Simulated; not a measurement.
# Simulated STM of Ti(0001)-(√3×√3)R30°-As, hcp site

Aim: Tersoff-Hamann images and vacuum spectra of Ti(0001)-(√3×√3)R30°-As, hcp site.

Method: plane-wave DFT, PBE-D3(BJ), built-in PAW, in the first sound run; inputs show where later runs differ.

**1. The structure**

The cell holds 13 atoms: 12 Ti and 1 As. Its edges and angles: a = 5.110 Å, b = 5.110 Å, c = 26.306 Å, α = 90.0°, β = 90.0°, γ = 60.0°. Vacuum lies along c.

**2. Relaxing the slab**

The structure is relaxed first, because levels and dipoles at a surface follow the positions of the outer atoms.

input.yaml

```yaml
crystal:
  lattice:
    - [5.1095498823, 0.0, 0.0]
    - [2.5547749412, 4.425, 0.0]
    - [0.0, 0.0, 26.3060732419]
  atoms:
    - { symbol: Ti, position: [0.0, 0.33333333, 0.3231193011] }
    - { symbol: Ti, position: [0.33333333, 0.66666667, 0.3231193011] }
    - { symbol: Ti, position: [0.66666667, 0.0, 0.3231193011] }
    - { symbol: Ti, position: [0.0, 0.0, 0.4121595762] }
    - { symbol: Ti, position: [0.33333333, 0.33333333, 0.4121595762] }
    - { symbol: Ti, position: [0.66666667, 0.66666667, 0.4121595762] }
    - { symbol: Ti, position: [0.0, 0.33333333, 0.5011998514] }
    - { symbol: Ti, position: [0.33333333, 0.66666667, 0.5011998514] }
    - { symbol: Ti, position: [0.66666667, 0.0, 0.5011998514] }
    - { symbol: Ti, position: [0.0, 0.0, 0.5902401266] }
    - { symbol: Ti, position: [0.33333333, 0.33333333, 0.5902401266] }
    - { symbol: Ti, position: [0.66666667, 0.66666667, 0.5902401266] }
    - { symbol: As, position: [0.6666666667, 1.0, 0.6768806989] }
kpoints:
  mp_grid: { grid: [6, 6, 1] }
hamiltonian:
  xc: pbe
  dispersion: d3bj
scf:
  occupations: { method: fermi_dirac, width: 0.1 }
  convergence: { dr2_threshold: 1.0e-08 }
efield:
  axis: 3
  dipole_correction: true
  ramp_position: 0.97
  ramp_width: 0.06
relax:
  f_tol: 0.015
  max_steps: 90
  constraints: [{ sites: [0, 1, 2, 3, 4, 5] }]
output:
  write_potential: true
  write_density: true
  volumetric_format: npy
```

Run with:

```bash
$ dft run input.yaml --threads 4 --pin off --max-ram 6144MiB --backend cpu --events-out ev --progress --plain --runs-dir out
```

Numbers of over 12 decimals in the logs are rounded to 6 here.

Log:

```text
Engine: dft, aarch64-unknown-linux-gnu
Pseudopotentials: kind: paw
Pseudopotential: Ti, paw, valence charge 12, recommended cutoff 420 eV (normal), Ti.paw
Pseudopotential: As, paw, valence charge 15, recommended cutoff 420 eV (normal), As.paw
Functional definition: PBE
  parameter kappa = 0.804
  parameter beta = 0.066725
  exchange = pbe_x(kappa = kappa, mu = beta*pi^2/3)
  correlation = pbe_c(beta = beta)
Crystal: 13 atoms, lattice volume = 594.774 Å³
Basis set: ecut = 420 eV, 11685 PW (Γ), exchange–correlation on 72×72×360 points (8 copies of the dense FFT grid, shifted against one another)
Bands: 96, of which v1, the nominal top of the filled ones, is band 80 counted from 1 (79 counted from 0)
Symmetry: 6 space group operations
Space group: P31m (ITA 157), of the structure as read, at distance tolerance 8.4e-5 Å
k-points: 7 of 36 (time reversal used)
Non-local potential: Ti, projectors of the file, l = 0: 3, l = 1: 2, l = 2: 3, l = 3: 1
Non-local potential: As, projectors of the file, l = 0: 2, l = 1: 2, l = 2: 3, l = 3: 1
PAW form: soft (Blöchl's): semilocal exchange-correlation on the pseudo side does not see the compensation charge
PAW one-centre angular grid: Ti, 590 points (default); XC on 64 Gauss nodes
PAW one-centre angular grid: As, 590 points (default); XC on 64 Gauss nodes
Initial density: superposition of atomic densities (neutral atoms: chi_scale 0, normalization atom), corrected by the library's trained network
Initial wavefunctions: pseudopotential atomic-orbital guess
Functional: x = pbe(κ = 0.804, μ = 0.219515), c = pbe(β = 0.066725)
SCF iter   1: F=—  HF=-34853.922083 eV  |F-HF|=—  |Δ(HF+E_count)|=         —  Δρ=7.93e-3  dr2=7.68e0  ethr=1.77e-3  p=-0.179 e·Å  D=-5.46e-2 V/Å  ΔV_dip=1.44 eV  dr2_dipole=3.62e0  V_vac-E_F(+/−)=5.49/4.05 eV  ⟨swp⟩=10.1  Hψ=3017  notcnv=0
efield: sawtooth ramp at fractional position 0.9700 (set: `efield.ramp_position`, or a place that a band, a saddle search or an elastic batch's reference lends), width 0.0600; the density the first Hamiltonian is built on has a dipole p = -0.179 e·Å; the dipole correction subtracts the counter field D = -5.46e-2 V/Å, which shifts the + side's vacuum level by +1.44 eV against the − side's; the planar-averaged density in the ramp window peaks in size at 6.8e-5 e/Å³
preconditioner: auto → LDOS  [metal: Δε(μ)=0.000 eV  Ē_g=2.445 eV  σ=0.100 eV  W_gap=0.00  n_scr=96 (ndim 8)  ℏωp=11.1 eV  f_vac=0.531  D(μ)=20.28/eV (n_scr^D=140)  β→1.0]
SCF iter   2: F=—  HF=-34853.803787 eV  |F-HF|=—  |Δ(HF+E_count)|=   1.18e-1  Δρ=3.31e-3  dr2=4.28e-1  ethr=1.77e-3  p=-0.069 e·Å  D=-2.11e-2 V/Å  ΔV_dip=0.56 eV  dr2_dipole=2.54e-2  V_vac-E_F(+/−)=4.92/4.36 eV  ⟨swp⟩=2.9  Hψ=987  notcnv=0
SCF iter   3: F=—  HF=-34853.784889 eV  |F-HF|=—  |Δ(HF+E_count)|=   1.89e-2  Δρ=1.22e-3  dr2=5.76e-2  ethr=2.69e-4  p=-0.122 e·Å  D=-3.70e-2 V/Å  ΔV_dip=0.97 eV  dr2_dipole=1.96e-2  V_vac-E_F(+/−)=5.34/4.36 eV  ⟨swp⟩=2.1  Hψ=920  notcnv=0
SCF iter   4: F=—  HF=-34853.780696 eV  |F-HF|=—  |Δ(HF+E_count)|=   4.19e-3  Δρ=3.10e-4  dr2=1.50e-3  ethr=3.62e-5  p=-0.103 e·Å  D=-3.14e-2 V/Å  ΔV_dip=0.83 eV  dr2_dipole=5.39e-6  V_vac-E_F(+/−)=5.21/4.38 eV  ⟨swp⟩=3.0  Hψ=1060  notcnv=0
SCF iter   5: F=—  HF=-34853.780746 eV  |F-HF|=—  |Δ(HF+E_count)|=   5.08e-5  Δρ=1.40e-4  dr2=1.80e-4  ethr=9.46e-7  p=-0.105 e·Å  D=-3.19e-2 V/Å  ΔV_dip=0.84 eV  dr2_dipole=2.55e-5  V_vac-E_F(+/−)=5.23/4.39 eV  ⟨swp⟩=3.1  Hψ=1077  notcnv=0
SCF iter   6: F=—  HF=-34853.780809 eV  |F-HF|=—  |Δ(HF+E_count)|=   6.24e-5  Δρ=6.10e-5  dr2=2.99e-5  ethr=1.13e-7  p=-0.104 e·Å  D=-3.16e-2 V/Å  ΔV_dip=0.83 eV  dr2_dipole=6.77e-6  V_vac-E_F(+/−)=5.23/4.39 eV  ⟨swp⟩=2.4  Hψ=851  notcnv=0
SCF iter   7: F=—  HF=-34853.780899 eV  |F-HF|=—  |Δ(HF+E_count)|=   9.00e-5  Δρ=2.41e-5  dr2=5.23e-6  ethr=1.88e-8  p=-0.103 e·Å  D=-3.14e-2 V/Å  ΔV_dip=0.83 eV  dr2_dipole=7.46e-7  V_vac-E_F(+/−)=5.23/4.40 eV  ⟨swp⟩=2.1  Hψ=1214  notcnv=0
SCF iter   8: F=—  HF=-34853.780766 eV  |F-HF|=—  |Δ(HF+E_count)|=   1.33e-4  Δρ=8.25e-6  dr2=9.45e-7  ethr=3.29e-9  p=-0.103 e·Å  D=-3.14e-2 V/Å  ΔV_dip=0.83 eV  dr2_dipole=2.24e-7  V_vac-E_F(+/−)=5.22/4.40 eV  ⟨swp⟩=2.4  Hψ=1218  notcnv=0
SCF iter   9: F=—  HF=-34853.780766 eV  |F-HF|=—  |Δ(HF+E_count)|=   2.85e-7  Δρ=2.82e-6  dr2=7.12e-8  ethr=5.94e-10  p=-0.103 e·Å  D=-3.14e-2 V/Å  ΔV_dip=0.83 eV  dr2_dipole=1.45e-8  V_vac-E_F(+/−)=5.22/4.40 eV  ⟨swp⟩=2.9  Hψ=1267  notcnv=0
SCF iter  10: F=—  HF=-34853.780766 eV  |F-HF|=—  |Δ(HF+E_count)|=   7.06e-8  Δρ=9.90e-7  dr2=1.14e-8  ethr=6.29e-12  p=-0.103 e·Å  D=-3.14e-2 V/Å  ΔV_dip=0.83 eV  dr2_dipole=2.23e-9  V_vac-E_F(+/−)=5.22/4.40 eV  ⟨swp⟩=11.1  Hψ=4973  notcnv=0
SCF iter  11: F=-34853.780766 eV  HF=-34853.780766 eV  |F-HF|=2.87e-9  |Δ(HF+E_count)|=   9.57e-9  Δρ=4.12e-7  dr2=1.44e-9  ethr=6.29e-12  p=-0.103 e·Å  D=-3.14e-2 V/Å  ΔV_dip=0.83 eV  dr2_dipole=2.06e-10  V_vac-E_F(+/−)=5.22/4.40 eV  ⟨swp⟩=8.9  Hψ=4036  notcnv=0
SCF 1 converged in 11 iterations: F = -34853.780766 eV  dr2 = 1.44e-9
  greatest PAW one-centre occupation: 0.999 electrons in one spin orbital (limit 2), on the As atom at site 12 (counted from 0), in its partial waves of l = 2
relax step   1: F+E_penalty+E_count = -34853.78076614 eV  Δ(F+E_penalty+E_count) = +0.000e0 eV  max|allowed force component| = 2.708e0 eV/Å  Δτ_max = 0.0000 Å  (11 SCF iters, accepted)
Initial density: handed on by an earlier stage of this run
Initial wavefunctions: those handed on with the density
iter 1 solved again at ethr=8.82e-4 eV; its pass at ethr=3.10e-3 eV (dr2=1.40e0 eV) is discarded
SCF iter   1: F=—  HF=-34854.364783 eV  |F-HF|=—  |Δ(HF+E_count)|=         —  Δρ=5.76e-3  dr2=1.54e0  ethr=8.82e-4  p=-0.103 e·Å  D=-3.14e-2 V/Å  ΔV_dip=0.83 eV  dr2_dipole=3.24e-1  V_vac-E_F(+/−)=5.23/4.40 eV  ⟨swp⟩=1.6  Hψ=2022  notcnv=0
efield: sawtooth ramp at fractional position 0.9700 (set: `efield.ramp_position`, or a place that a band, a saddle search or an elastic batch's reference lends), width 0.0600; the density the first Hamiltonian is built on has a dipole p = -0.103 e·Å; the dipole correction subtracts the counter field D = -3.14e-2 V/Å, which shifts the + side's vacuum level by +0.83 eV against the − side's; the planar-averaged density in the ramp window peaks in size at 3.9e-6 e/Å³
eigensolver tolerance schedule calibrated: the retry pair's looser diagonalisation under-reported the residual by θ = 0.09 (0.17/decade); ethr = c·dr2/N_el runs at the constant in force after the calibration composes with the one it found (an armed cap, an earlier calibration), c = 3.6e-2
[...]
SCF iter   9: F=-34854.496389 eV  HF=-34854.496389 eV  |F-HF|=3.16e-8  |Δ(HF+E_count)|=   1.80e-7  Δρ=9.66e-7  dr2=6.66e-9  ethr=5.99e-12  p=-0.082 e·Å  D=-2.49e-2 V/Å  ΔV_dip=0.65 eV  dr2_dipole=4.66e-10  V_vac-E_F(+/−)=5.06/4.40 eV  ⟨swp⟩=12.4  Hψ=5754  notcnv=0
SCF 3 converged in 9 iterations: F = -34854.496389 eV  dr2 = 6.66e-9
relax step   3: F+E_penalty+E_count = -34854.49638885 eV  Δ(F+E_penalty+E_count) = -1.872e-1 eV  max|allowed force component| = 3.194e-1 eV/Å  Δτ_max = 0.1945 Å  (9 SCF iters, accepted)
[...]
relax step   4: F+E_penalty+E_count = -34854.55591202 eV  Δ(F+E_penalty+E_count) = -5.952e-2 eV  max|allowed force component| = 1.625e-1 eV/Å  Δτ_max = 0.1939 Å  (11 SCF iters, accepted)
[...]
relax step   5: F+E_penalty+E_count = -34854.56335038 eV  Δ(F+E_penalty+E_count) = -7.438e-3 eV  max|allowed force component| = 1.549e-2 eV/Å  Δτ_max = 0.0424 Å  (9 SCF iters, accepted)
SCF iter   1: F=—  HF=-34854.563476 eV  |F-HF|=—  |Δ(HF+E_count)|=         —  Δρ=2.25e-4  dr2=1.88e-3  ethr=2.64e-5  p=-0.083 e·Å  D=-2.52e-2 V/Å  ΔV_dip=0.66 eV  dr2_dipole=3.80e-5  V_vac-E_F(+/−)=5.07/4.41 eV  ⟨swp⟩=2.4  Hψ=930  notcnv=0
efield: sawtooth ramp at fractional position 0.9700 (set: `efield.ramp_position`, or a place that a band, a saddle search or an elastic batch's reference lends), width 0.0600; the density the first Hamiltonian is built on has a dipole p = -0.083 e·Å; the dipole correction subtracts the counter field D = -2.52e-2 V/Å, which shifts the + side's vacuum level by +0.66 eV against the − side's; the planar-averaged density in the ramp window peaks in size at 4.8e-6 e/Å³
preconditioner: auto → LDOS  [metal: Δε(μ)=0.002 eV  Ē_g=2.585 eV  σ=0.100 eV  W_gap=0.01  n_scr=96 (ndim 8)  ℏωp=11.1 eV  f_vac=0.548  D(μ)=19.83/eV (n_scr^D=122)  β→1.0]
SCF iter   2: F=—  HF=-34854.563462 eV  |F-HF|=—  |Δ(HF+E_count)|=   1.43e-5  Δρ=6.57e-5  dr2=4.56e-5  ethr=1.18e-6  p=-0.083 e·Å  D=-2.51e-2 V/Å  ΔV_dip=0.66 eV  dr2_dipole=1.34e-6  V_vac-E_F(+/−)=5.07/4.41 eV  ⟨swp⟩=1.0  Hψ=777  notcnv=0
SCF iter   3: F=—  HF=-34854.563548 eV  |F-HF|=—  |Δ(HF+E_count)|=   8.59e-5  Δρ=2.20e-5  dr2=6.29e-6  ethr=2.87e-8  p=-0.083 e·Å  D=-2.52e-2 V/Å  ΔV_dip=0.66 eV  dr2_dipole=9.41e-7  V_vac-E_F(+/−)=5.08/4.41 eV  ⟨swp⟩=3.0  Hψ=1327  notcnv=0
SCF iter   4: F=—  HF=-34854.563403 eV  |F-HF|=—  |Δ(HF+E_count)|=   1.45e-4  Δρ=5.31e-6  dr2=6.41e-7  ethr=3.95e-9  p=-0.083 e·Å  D=-2.52e-2 V/Å  ΔV_dip=0.66 eV  dr2_dipole=1.75e-8  V_vac-E_F(+/−)=5.07/4.41 eV  ⟨swp⟩=2.6  Hψ=1227  notcnv=0
SCF iter   5: F=—  HF=-34854.563403 eV  |F-HF|=—  |Δ(HF+E_count)|=   5.41e-8  Δρ=1.91e-6  dr2=5.37e-8  ethr=4.03e-10  p=-0.083 e·Å  D=-2.52e-2 V/Å  ΔV_dip=0.66 eV  dr2_dipole=3.93e-9  V_vac-E_F(+/−)=5.07/4.41 eV  ⟨swp⟩=3.0  Hψ=1009  notcnv=0
SCF iter   6: F=-34854.563403 eV  HF=-34854.563403 eV  |F-HF|=1.15e-8  |Δ(HF+E_count)|=   3.26e-8  Δρ=6.88e-7  dr2=2.96e-9  ethr=6.29e-12  p=-0.083 e·Å  D=-2.52e-2 V/Å  ΔV_dip=0.66 eV  dr2_dipole=2.56e-11  V_vac-E_F(+/−)=5.07/4.41 eV  ⟨swp⟩=10.6  Hψ=4955  notcnv=0
SCF 6 converged in 6 iterations: F = -34854.563403 eV  dr2 = 2.96e-9
relax step   6: F+E_penalty+E_count = -34854.56340297 eV  Δ(F+E_penalty+E_count) = -5.259e-5 eV  max|allowed force component| = 5.458e-3 eV/Å  Δτ_max = 0.0050 Å  (6 SCF iters, accepted)
NSCF: frozen V_eff on 7 k-points
the band table was solved once a step of the walk had ended and its energy, with any forces and stress, was formed, with the checks that follow a solve (2897 applications of the Hamiltonian). They found nothing against the state; the energy, forces and stress were not computed again (output.eigenvalues in the input reference)
WARN: The output density's exchange-correlation potential varies sharply where the density is thin. Do not read a vacuum level from v_tot or v_xc, or from such a field of the output density. On a cell that repeats whose density bears no net charge and no dipole along the vacuum's axis use v_es (v_loc + v_h of the components); under efield.dipole_correction with no amplitude use v_es + v_field, which holds any externa [...]
SCF converged after 6 iterations
Free energy (F): -34854.563403 eV
Harris-Foulkes:  -34854.563403 eV  (|F-HF|=1.15e-8)
Internal energy: -34853.913040 eV  (E = F + TS)
E sigma→0 (E₀):  -34854.238222 eV
Entropy (-TS):   -0.650363 eV (-50.028 meV/atom)
Fermi energy:    2.220531 eV
Dipole field:    D = -0.025191 V/Å  (p = -0.082801 e·Å, saw-weighted, corrected)
Work function:   Φ+ = 5.0738 eV   Φ− = 4.4111 eV
Levels:          The Fermi level and band energies are counted from a zero that moves with the ramp; work functions are not
--- Per-component energies (eV) ---
  E_band       = -3835.435595
  E_kinetic    = 3365.395729
  E_local      = -181182.318490  (includes V_loc(G=0)·N_el)
  E_nonlocal   = -569.786516
  E_hartree    = 88954.067330
  E_xc         = -1243.012824
  E_vxc        = -1534.465361  (∫ρ·V_xc dr)
  E_paw        = -14406.912996  (= ΣΔE_a)
  E_vpaw       = -1819.614263  (= ΣTr[D̂ρ^β])
  E_aug_tail   = 0.001474  (compensation charges beyond the density's cutoff)
  E_efield     = 0.001043  (sawtooth field / dipole correction)
  E_vefield    = -2.782028  (∫n·V_field dr)
  E_ewald      = 70234.506146
  E_disp       = -5.853936  (pairwise vdW)
  E_smearing   = -0.650363  (= −TS)
  E_closure    = 0.000000  (closes the sum)
  Σ components = -34854.563403   (vs F -34854.563403, Δ=0.00e0)
--- Forces (eV/Å), atoms counted from 1 ---
  atom   1  Ti     0.00000000     0.00000000     0.67956663
  atom   2  Ti     0.00000000     0.00000000     0.67956663
  atom   3  Ti     0.00000000     0.00000000     0.64185090
  atom   4  Ti     0.13305882    -0.00000000    -0.66765079
  atom   5  Ti    -0.06652941     0.11523232    -0.66765079
  atom   6  Ti    -0.06652941    -0.11523232    -0.66765079
  atom   7  Ti     0.00000000     0.00000000     0.00167064
  atom   8  Ti     0.00000000    -0.00000000     0.00167064
  atom   9  Ti     0.00000000    -0.00000000    -0.00025471
  atom  10  Ti     0.00178632    -0.00000000     0.00144006
  atom  11  Ti    -0.00089316     0.00154699     0.00144006
  atom  12  Ti    -0.00089316    -0.00154699     0.00144006
  atom  13  As     0.00000000     0.00000000    -0.00545791
  max |Σ_I F_I| component: 1.94e-5 eV/Å
--- Band table (eV; the first three rows and the last of 7) ---
  k-point 0: bands = [... 76 lower, 2.1581, 2.1581, 2.1630, 2.2215, 2.3272, 2.3272, 2.5064, 2.5064, ... 12 higher]
  k-point 1: bands = [... 76 lower, 2.0920, 2.1083, 2.1892, 2.2433, 2.3215, 2.3575, 2.5030, 2.5255, ... 12 higher]
  k-point 2: bands = [... 76 lower, 1.7585, 1.9206, 2.0856, 2.3090, 2.3582, 2.3778, 2.4776, 2.5058, ... 12 higher]
  k-point 6: bands = [... 76 lower, 1.6850, 1.6850, 2.2513, 2.2601, 2.2601, 2.6132, 2.6132, 2.6527, ... 12 higher]
--- Relaxed structure (6 steps of the walk, 6 accepted, 0 SCFs on fresh bases) ---
  F+E_penalty+E_count = -34854.56340297 eV   max|allowed force component| = 5.458e-3 eV/Å
  atoms:
    - { symbol: Ti, position: [-2.7755575615628914e-17, 0.333333, 0.3231193011] }
    - { symbol: Ti, position: [0.333333, 0.666667, 0.3231193011] }
    - { symbol: Ti, position: [0.666667, 0.0, 0.3231193011] }
    - { symbol: Ti, position: [-1.6666667277056908e-9, 0.0, 0.412160] }
    - { symbol: Ti, position: [0.333333, 0.333333, 0.412160] }
    - { symbol: Ti, position: [0.666667, 0.666667, 0.412160] }
    - { symbol: Ti, position: [-2.7755575615628914e-17, 0.333333, 0.500250] }
    - { symbol: Ti, position: [0.333333, 0.666667, 0.500250] }
    - { symbol: Ti, position: [0.666667, -3.6704405672369796e-19, 0.497863] }
    - { symbol: Ti, position: [-0.011304, -5.787998660166302e-19, 0.583355] }
    - { symbol: Ti, position: [0.344637, 0.322030, 0.583355] }
    - { symbol: Ti, position: [0.666667, 0.677970, 0.583355] }
    - { symbol: As, position: [0.666667, 1.000000, 0.656498] }
```

Run time: 81 s. Hardware: 4 threads of Arm Neoverse V1, shared host; peak memory 1.5 GiB; 5.3 min of CPU time.

The steps of the relaxation:

```csv
step,energy less that of the first step (eV),largest force component (eV/Å)
1,0.0000,2.7076
2,-0.5285,1.5440
3,-0.7156,0.3194
4,-0.7751,0.1625
5,-0.7826,0.0155
6,-0.7826,0.0055
```

The run keeps the 6 symmetry operations that it works with, so distortions that break them were not tested.

The atoms that moved most (Å):

```csv
atom,dx,dy,dz,length
As13,0.000,0.000,-0.536,0.536
Ti11,0.029,-0.050,-0.181,0.190
Ti10,-0.058,0.000,-0.181,0.190
Ti12,0.029,0.050,-0.181,0.190
Ti9,0.000,0.000,-0.088,0.088
Ti7,0.000,0.000,-0.025,0.025
Ti8,0.000,0.000,-0.025,0.025
```

This step gave:

```
energy at zero smearing        : -34854.2382 eV
work function, upper face      : 5.074 eV
work function, lower face      : 4.411 eV
dipole along the normal        : -0.08280 e·Å
step between the vacuum levels : 0.6627 eV
```

The relaxation took 6 steps and lowered the energy by 0.78 eV; the largest force on the free atoms ends at 0.0055 eV/Å.

The work function of the upper face is 5.07 eV.

(Continued in part 2 of 3.)

[Logs are printed without paths, hosts, clocks, repeated set-up lines and the standing remarks that a program may print on its own settings, such as how far it seeks lower states.]

[Hosts, paths, dates, database ids (printed as entryN), source tags and the programs' standing remarks are cut or masked in the printed files.]
